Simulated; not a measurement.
# PtSeS (1T monolayer): the gap up the ladder of methods

What gap does each level of theory give for PtSeS (1T monolayer), and in what time?

Main program and level: unnamed code; density functionals, hybrids and G0W0, plane waves, PAW.

### 1. Starting point

The cell holds 3 atoms: 1 Pt, 1 S and 1 Se. Cell: a = 3.593 Å, b = 3.593 Å, c = 28.200 Å, α = 90.0°, β = 90.0°, γ = 120.0°. Vacuum lies along c.

The structure was relaxed with LDA. The runs that relaxed it are not among those shown. Spin-orbit coupling is left out unless a step names it. The Coulomb interaction is cut off across the vacuum.

The logs state that the PAW files were generated under PBE.

### 2. LDA on the 6×6×1 mesh

Levels along a band path and on the mesh show where this functional puts the band edges.

This step: DFT, LDA, plane waves, PAW; PAW set soft_1.

The input, input.yaml:

```yaml
crystal:
  lattice:
    - [3.5927882683, 0.0, 0.0]
    - [-1.7963941341, 3.1114459108, 0.0]
    - [0.0, 0.0, 28.2]
  atoms:
    - { symbol: Pt, position: [0.0, 0.0, 0.5023654273] }
    - { symbol: S, position: [0.3333333333, 0.6666666667, 0.5443988322] }
    - { symbol: Se, position: [0.6666666667, 0.3333333333, 0.4556011678] }
  periodic: [true, true, false]
kpoints:
  mp_grid: { grid: [6, 6, 1] }
  band_path:
    path:
      - [0, 0, 0]
      - [0.5, 0, 0]
      - [0.3333333333333, 0.3333333333333, 0]
      - [0, 0, 0]
    npoints: 10
hamiltonian:
  xc: lda
  pseudopotentials: { kind: paw, paw: { folder: soft_1 }, xc_functional: pbe }
scf:
  occupations: { method: fermi_dirac, width: 0.02 }
  n_extra_bands: 5
output:
  eigenvalues: true
  write_density: true
  write_potential: true
  elf: true
  volumetric_format: npy
```

Launch:

```bash
dft run input.yaml --threads 4 --pin off --max-ram 17510MiB --backend cpu --events-out ev --progress --plain --runs-dir out
```

Numbers of over 12 decimals in the logs are rounded to 6 here.

What it wrote:

```text
scf.n_extra_bands = 5 over 20 filled bands (N_el = 40.0): the run solves 25 bands
Engine: dft, aarch64-unknown-linux-gnu
Pseudopotentials: kind: paw
Pseudopotential: Pt, paw, valence charge 18, recommended cutoff 420 eV (normal), soft_1/Pt.paw
Pseudopotential: S, paw, valence charge 6, recommended cutoff 420 eV (normal), soft_1/S.paw
Pseudopotential: Se, paw, valence charge 16, recommended cutoff 420 eV (normal), soft_1/Se.paw
Functional definition: SPW92
  exchange = slater_x
  correlation = pw_c
Crystal: 3 atoms, lattice volume = 315.241 Å³
Basis set: ecut = 420 eV, 6059 PW (Γ)
Bands: 25, of which v1, the nominal top of the filled ones, is band 20 counted from 1 (19 counted from 0)
Symmetry: 6 space group operations
Space group: P3m1 (ITA 156), of the structure as read, at distance tolerance 6.8e-5 Å
k-points: 7 of 36 (time reversal used)
Non-local potential: Pt, projectors of the file, l = 0: 3, l = 1: 2, l = 2: 2, l = 3: 1
Non-local potential: S, projectors of the file, l = 0: 2, l = 1: 2, l = 2: 1
Non-local potential: Se, projectors of the file, l = 0: 2, l = 1: 2, l = 2: 3, l = 3: 1
PAW form: soft (Blöchl's): semilocal exchange-correlation on the pseudo side does not see the compensation charge
PAW frozen core: Pt, regenerated for the run's functional, and the local potential with it (the file was generated under x = pbe(κ = 0.804, μ = 0.219515), c = pbe(β = 0.066725))
PAW frozen core: S, regenerated for the run's functional, and the local potential with it (the file was generated under x = pbe(κ = 0.804, μ = 0.219515), c = pbe(β = 0.066725))
PAW frozen core: Se, regenerated for the run's functional, and the local potential with it (the file was generated under x = pbe(κ = 0.804, μ = 0.219515), c = pbe(β = 0.066725))
PAW one-centre angular grid: Pt, 590 points (default); XC on 64 Gauss nodes
PAW one-centre angular grid: S, 110 points (default); XC on 64 Gauss nodes
PAW one-centre angular grid: Se, 590 points (default); XC on 64 Gauss nodes
Initial density: superposition of atomic densities (neutral atoms: chi_scale 0, normalization atom)
Initial wavefunctions: pseudopotential atomic-orbital guess
Functional: x = slater, c = lda
SCF iter   1: F=—  HF=-18501.231116 eV  |F-HF|=—  |Δ(HF+E_count)|=         —  Δρ=3.92e-2  dr2=5.66e0  ethr=3.10e-3  ⟨swp⟩=15.4  Hψ=1430  notcnv=0
preconditioner: auto → none  [insulator: Δε(μ)=1.932 eV  Ē_g=9.794 eV  σ=0.020 eV  W_gap=1.00  n_scr=16 (ndim 8)  ℏωp=9.8 eV  f_vac=0.777  D(μ)=0.00/eV (n_scr^D=0)  ε∞_Penn≈2.0]
SCF iter   2: F=—  HF=-18502.324111 eV  |F-HF|=—  |Δ(HF+E_count)|=    1.09e0  Δρ=4.05e-2  dr2=1.41e1  ethr=3.10e-3  ⟨swp⟩=5.3  Hψ=591  notcnv=0  defer=7  recentre
SCF iter   3: F=—  HF=-18500.435073 eV  |F-HF|=—  |Δ(HF+E_count)|=    1.89e0  Δρ=1.52e-2  dr2=3.44e0  ethr=3.10e-3  ⟨swp⟩=5.4  Hψ=532  notcnv=0  defer=6
SCF iter   4: F=—  HF=-18500.113259 eV  |F-HF|=—  |Δ(HF+E_count)|=   3.22e-1  Δρ=1.08e-2  dr2=1.32e-1  ethr=3.10e-3  ⟨swp⟩=4.0  Hψ=360  notcnv=0  defer=7
SCF iter   5: F=—  HF=-18500.086564 eV  |F-HF|=—  |Δ(HF+E_count)|=   2.67e-2  Δρ=2.87e-3  dr2=1.44e-1  ethr=3.30e-4  ⟨swp⟩=4.7  Hψ=348  notcnv=0  defer=7
SCF iter   6: F=—  HF=-18500.072850 eV  |F-HF|=—  |Δ(HF+E_count)|=   1.37e-2  Δρ=8.07e-4  dr2=1.84e-3  ethr=3.30e-4  ⟨swp⟩=3.7  Hψ=232  notcnv=0  defer=7
SCF iter   7: F=—  HF=-18500.074290 eV  |F-HF|=—  |Δ(HF+E_count)|=   1.44e-3  Δρ=5.02e-4  dr2=8.04e-4  ethr=4.61e-6  ⟨swp⟩=3.4  Hψ=459  notcnv=0  defer=7
SCF iter   8: F=—  HF=-18500.074074 eV  |F-HF|=—  |Δ(HF+E_count)|=   2.16e-4  Δρ=3.01e-4  dr2=2.85e-4  ethr=2.01e-6  ⟨swp⟩=2.9  Hψ=252  notcnv=0  defer=7
SCF iter   9: F=—  HF=-18500.074011 eV  |F-HF|=—  |Δ(HF+E_count)|=   6.33e-5  Δρ=1.16e-4  dr2=8.88e-5  ethr=7.13e-7  ⟨swp⟩=3.0  Hψ=367  notcnv=0  defer=7
SCF iter  10: F=—  HF=-18500.074106 eV  |F-HF|=—  |Δ(HF+E_count)|=   9.48e-5  Δρ=4.26e-5  dr2=1.40e-5  ethr=2.22e-7  ⟨swp⟩=3.3  Hψ=316  notcnv=0  defer=7
SCF iter  11: F=—  HF=-18500.074102 eV  |F-HF|=—  |Δ(HF+E_count)|=   3.42e-6  Δρ=6.21e-6  dr2=2.07e-7  ethr=3.50e-8  ⟨swp⟩=3.4  Hψ=366  notcnv=0  defer=7
SCF iter  12: F=-18500.074102 eV  HF=-18500.074102 eV  |F-HF|=2.50e-8  |Δ(HF+E_count)|=   8.17e-8  Δρ=2.18e-6  dr2=2.92e-8  ethr=2.50e-10  ⟨swp⟩=18.4  Hψ=819  notcnv=0
SCF 1 converged in 12 iterations: F = -18500.074102 eV  dr2 = 2.92e-8
[...]
NSCF: frozen V_eff on 31 k-points
WARN: The output density's exchange-correlation potential varies sharply where the density is thin. Do not read a vacuum level from v_tot or v_xc, or from such a field of the output density. On a cell that repeats whose density bears no net charge and no dipole along the vacuum's axis use v_es (v_loc + v_h of the components); under efield.dipole_correction with no amplitude use v_es + v_field, which holds any externa [...]
SCF converged after 12 iterations
Free energy (F): -18500.074102 eV
Harris-Foulkes:  -18500.074102 eV  (|F-HF|=2.50e-8)
Internal energy: -18500.074102 eV  (E = F + TS)
E sigma→0 (E₀):  -18500.074102 eV
Fermi energy:    -5.320418 eV
--- Per-component energies (eV) ---
  E_band       = -1345.783194
  E_kinetic    = 814.205404
  E_local      = -81017.792451  (includes V_loc(G=0)·N_el)
  E_nonlocal   = -103.853679
  E_hartree    = 39967.736295
  E_xc         = -403.950419
  E_vxc        = -444.595357  (∫ρ·V_xc dr)
  E_paw        = -11829.750118  (= ΣΔE_a)
  E_vpaw       = -529.235062  (= ΣTr[D̂ρ^β])
  E_aug_tail   = 0.000731  (compensation charges beyond the density's cutoff)
  E_ewald      = 34070.495671
  E_core_change = 2.834466  (= ΣΔE_core)
  E_smearing   = -0.000000  (= −TS)
  E_closure    = -0.000000  (closes the sum)
  Σ components = -18500.074102   (vs F -18500.074102, Δ=0.00e0)
--- Band table (eV; the first three rows and the last of 7) ---
  k-point 0: bands = [... 16 lower, -7.4074, -6.8215, -6.3280, -6.3280, -2.9518, -2.9518, -1.3523 (-1.3525°), -0.6138, ... 1 higher]
  k-point 1: bands = [... 16 lower, -8.1327, -6.6395, -6.3379, -6.1889, -4.3547, -3.3265, -0.6303 (-0.6315°), 0.1249, ... 1 higher]
  k-point 2: bands = [... 16 lower, -8.5444, -7.5708, -7.1048, -6.7134, -4.2285, -3.3767, -0.9377, 0.6427, ... 1 higher]
  k-point 6: bands = [... 16 lower, -9.0207, -8.4810, -7.2371, -6.9501, -4.4939, -3.9769, 0.2955, 2.2315, ... 1 higher]
  ° read free of the cell's end (the report's vacuum.weakly_bound_levels)
```

The job ended after 4.8 s (4 threads of Arm Neoverse V2, shared host; peak memory 0.56 GiB).

In the SCF lines HF is the Harris–Foulkes energy and dr2 the Hartree energy of the density residual, in eV; the loop may stop once dr2 is under the threshold and the program's other checks hold. Hψ counts applications of the Hamiltonian.

This step gave:

| Item | Value |
| --- | --- |
| filled bands | 20 |
| gap | 1.503 eV |
| valence top at | k = (0.133, 0.133, 0.000) |
| conduction bottom at | k = (0.250, 0.000, 0.000) |
| least direct gap | 1.631 eV |
| cell height | 28.20 Å |
| thickness between outer atoms | 2.504 Å |
| ionisation potential (top face) | 6.514 eV |
| electron affinity (top face) | 5.011 eV |

Over mesh and path the gap is 1.503 eV, from k = (0.133, 0.133, 0.000) to k = (0.250, 0.000, 0.000). The least direct gap found is 1.631 eV, at k = (0.200, 0.000, 0.000). On the 6×6×1 mesh alone the same run gives 1.684 eV, so that mesh misses an edge of LDA: 1.684 − 1.503 = +0.181 eV. The program's warnings for this run: xc potential rough in thin density.

### 3. LDA+SOC on the 6×6×1 mesh

This run has two-component orbitals with spin-orbit coupling.

This step: DFT, LDA with spin-orbit coupling, plane waves, PAW; PAW set soft_1.

The input, input.yaml:

```yaml
crystal:
  lattice:
    - [3.5927882683, 0.0, 0.0]
    - [-1.7963941341, 3.1114459108, 0.0]
    - [0.0, 0.0, 28.2]
  atoms:
    - { symbol: Pt, position: [0.0, 0.0, 0.5023654273] }
    - { symbol: S, position: [0.3333333333, 0.6666666667, 0.5443988322] }
    - { symbol: Se, position: [0.6666666667, 0.3333333333, 0.4556011678] }
  periodic: [true, true, false]
kpoints:
  mp_grid: { grid: [6, 6, 1] }
  band_path:
    path:
      - [0.0, 0.0, 0.0]
      - [0.5, 0.0, 0.0]
      - [0.3333333333, 0.3333333333, 0.0]
      - [0.1333333333, 0.1333333333, 0.0]
      - [0.25, 0.0, 0.0]
      - [0.2, 0.0, 0.0]
    npoints: 1
hamiltonian:
  xc: lda
  pseudopotentials: { kind: paw_fr, paw: { folder: soft_1 }, xc_functional: pbe }
scf:
  occupations: { method: fixed }
  n_extra_bands: 10
magnetization:
  noncollinear: true
  spin_orbit: true
output:
  eigenvalues: true
```

What it wrote:

```text
[...]
non-collinear run that drives no moment, with spin-orbit: no starting moment large enough to seed its density (crystal.atoms[].spin), no starting occupations that ask for one, no magnetisation constraint and no magnetic field, so the semilocal B_xc is pinned to zero
Crystal: 3 atoms, lattice volume = 315.241 Å³
Basis set: ecut = 420 eV, 6059 PW (Γ)
Bands: 50, of which v1, the nominal top of the filled ones, is band 40 counted from 1 (39 counted from 0)
Symmetry: 6 space group operations + 6 with time reversal
[...]
k-points: 7 of 36 (time reversal used)
Projection manifold: j_resolved (fully-relativistic pseudo-atomic orbitals)
[...]
site 1: m = (+0.0000, +0.0000, +0.0000) μB, |m| = 0.0000 μB  (R = 0.99 Å)
  site 2: m = (+0.0000, +0.0000, +0.0000) μB, |m| = 0.0000 μB  (R = 1.01 Å)
Free energy (F): -18533.554992 eV
[...]
Internal energy: -18533.554992 eV  (E = F + TS)
E sigma→0 (E₀):  -18533.554992 eV
Fermi energy:    -6.040035 eV
[...]
--- Band table (eV; the first three rows and the last of 7) ---
  k-point 0: bands = [... 36 lower, -6.4964, -6.4964, -6.1777, -6.1777, -3.0250, -3.0250, -2.8751, -2.8751, ... 6 higher]
  k-point 1: bands = [... 36 lower, -6.4871, -6.3167, -6.1262, -6.0743, -4.3585, -4.3292, -3.3248, -3.3157, ... 6 higher]
  k-point 2: bands = [... 36 lower, -7.1736, -7.0737, -6.6802, -6.5569, -4.2246, -4.1900, -3.3748, -3.3685, ... 6 higher]
  k-point 6: bands = [... 36 lower, -7.2857, -7.1522, -7.0177, -6.8400, -4.4767, -4.4761, -4.0086, -3.9061, ... 6 higher]
  ° read free of the cell's end (the report's vacuum.weakly_bound_levels)
  °? not known for the slab's own: over its row's bound_up_to_ev there, or no deeper under its free states than its continued_xc_part_ev in size
[key lines of the parts left out:]
SCF converged after 13 iterations
Magnetization: |M| = 0.0000 μB,  M = (+0.0000, +0.0000, +0.0000) μB
```

It took 16 s on 4 threads; peak memory 1.4 GiB.

Numbers from this step:

```yaml
gap: 1.352 eV
valence_top_at: k = (0.133, 0.133, 0.000)
conduction_bottom_at: k = (0.250, 0.000, 0.000)
least_direct_gap: 1.499 eV
cell_height: 28.20 Å
thickness_between_outer_atoms: 2.504 Å
ionisation_potential_top_face: 6.370 eV
electron_affinity_top_face: 5.017 eV
```

Over mesh and listed points the gap is 1.352 eV, from k = (0.133, 0.133, 0.000) to k = (0.250, 0.000, 0.000). The least direct gap found is 1.499 eV, at k = (0.200, 0.000, 0.000). On the 6×6×1 mesh alone the same run gives 1.563 eV, so that mesh misses an edge of LDA+SOC: 1.563 − 1.352 = +0.211 eV. LDA+SOC against LDA: 1.352 − 1.503 = −0.151 eV, with the same mesh, set of files (read in its fully relativistic form for the spin-orbit run) and cutoff, and both edges at the same k points. The spin-orbit run sees mesh and listed points alone, so its gap is an upper bound: the coupling can move an edge off these points, the more so as this crystal has no centre of inversion, and the change over the zone, its sign included where it is small, is not known.

### 4. HSE06 on the 6×6×1 mesh

HSE06 mixes in a quarter of exact exchange at short range.

This step: DFT, HSE06, plane waves, PAW; PAW set soft_1.

Changes to input.yaml since step 3:

```diff
@@ -22,10 +22,7 @@
 hamiltonian:
-  xc: lda
-  pseudopotentials: { kind: paw_fr, paw: { folder: soft_1 }, xc_functional: pbe }
+  xc: hse06
+  pseudopotentials: { kind: paw, paw: { folder: soft_1 } }
 scf:
   occupations: { method: fixed }
-  n_extra_bands: 10
-magnetization:
-  noncollinear: true
-  spin_orbit: true
+  n_extra_bands: 5
 output:
```

What it wrote:

```text
[...]
davidson cushion auto → on  (no smearing: the cushion is to keep the highest requested band from converging to the state above it; pin scf.eigensolver.cushion to override)
Crystal: 3 atoms, lattice volume = 315.241 Å³
Basis set: ecut = 420 eV, 6059 PW (Γ)
Bands: 25, of which v1, the nominal top of the filled ones, is band 20 counted from 1 (19 counted from 0)
Symmetry: 6 space group operations
[...]
k-points: 7 of 36 (time reversal used)
[...]
k-point 0: bands = [... 16 lower, -8.0931, -7.1737, -6.6105, -6.6105, -2.4603, -2.4603, -0.9547, -0.1544, ... 1 higher]
  k-point 1: bands = [... 16 lower, -8.8429, -7.0382, -6.7185, -6.6201, -3.9202, -2.8253, -0.3978, 0.3857, ... 1 higher]
  k-point 2: bands = [... 16 lower, -9.3514, -8.1828, -7.6445, -7.2011, -3.7717, -2.8619, -0.1861, 0.9735, ... 1 higher]
  k-point 6: bands = [... 16 lower, -10.1019, -9.0429, -7.9975, -7.7184, -4.0337, -3.4394, 1.1778, 2.9125, ... 1 higher]
  the weakly bound empty levels are not read free of the cell's end (exact_exchange)
[key lines of the parts left out:]
Free energy (F): -18901.120587 eV
Fermi energy:    -6.605009 eV
```

The job ended after 88 s (4 threads; peak memory 4.3 GiB; 5.5 min of CPU time).

Numbers from this step:

| Quantity | Value |
| --- | --- |
| gap | 2.346 eV |
| valence top at | k = (0.133, 0.133, 0.000) |
| conduction bottom at | k = (0.250, 0.000, 0.000) |
| least direct gap | 2.485 eV |
| ionisation potential (top face) | 6.949 eV |
| electron affinity (top face) | 4.603 eV |
| exact-exchange fraction | 0.25 |

Over mesh and listed points the gap is 2.346 eV, from k = (0.133, 0.133, 0.000) to k = (0.250, 0.000, 0.000). The least direct gap found is 2.485 eV, at k = (0.200, 0.000, 0.000). On the 6×6×1 mesh alone the same run gives 2.571 eV, so that mesh misses an edge of HSE06: 2.571 − 2.346 = +0.225 eV. HSE06 against LDA: 2.346 − 1.503 = +0.843 eV, with the same mesh, files and cutoff, and both edges at the same k points.

(Continued in part 2 of 2.)

[Paths, hosts, dates, memory and timing lines, banners, echoed tables and standing remarks are left out of the program output.]

[Logs are printed without paths, hosts, clocks, repeated set-up lines and the standing remarks that a program may print on its own settings, such as how far it seeks lower states.]

[Runs of the session that timed out or met a known fault of the program may be left out.]

[Cells called generated may have been cut or substituted from an entry of the Crystallography Open Database or the Materials Project.]

[Hosts, paths, dates, database ids (printed as entryN), source tags and the programs' standing remarks are cut or masked in the printed files.]
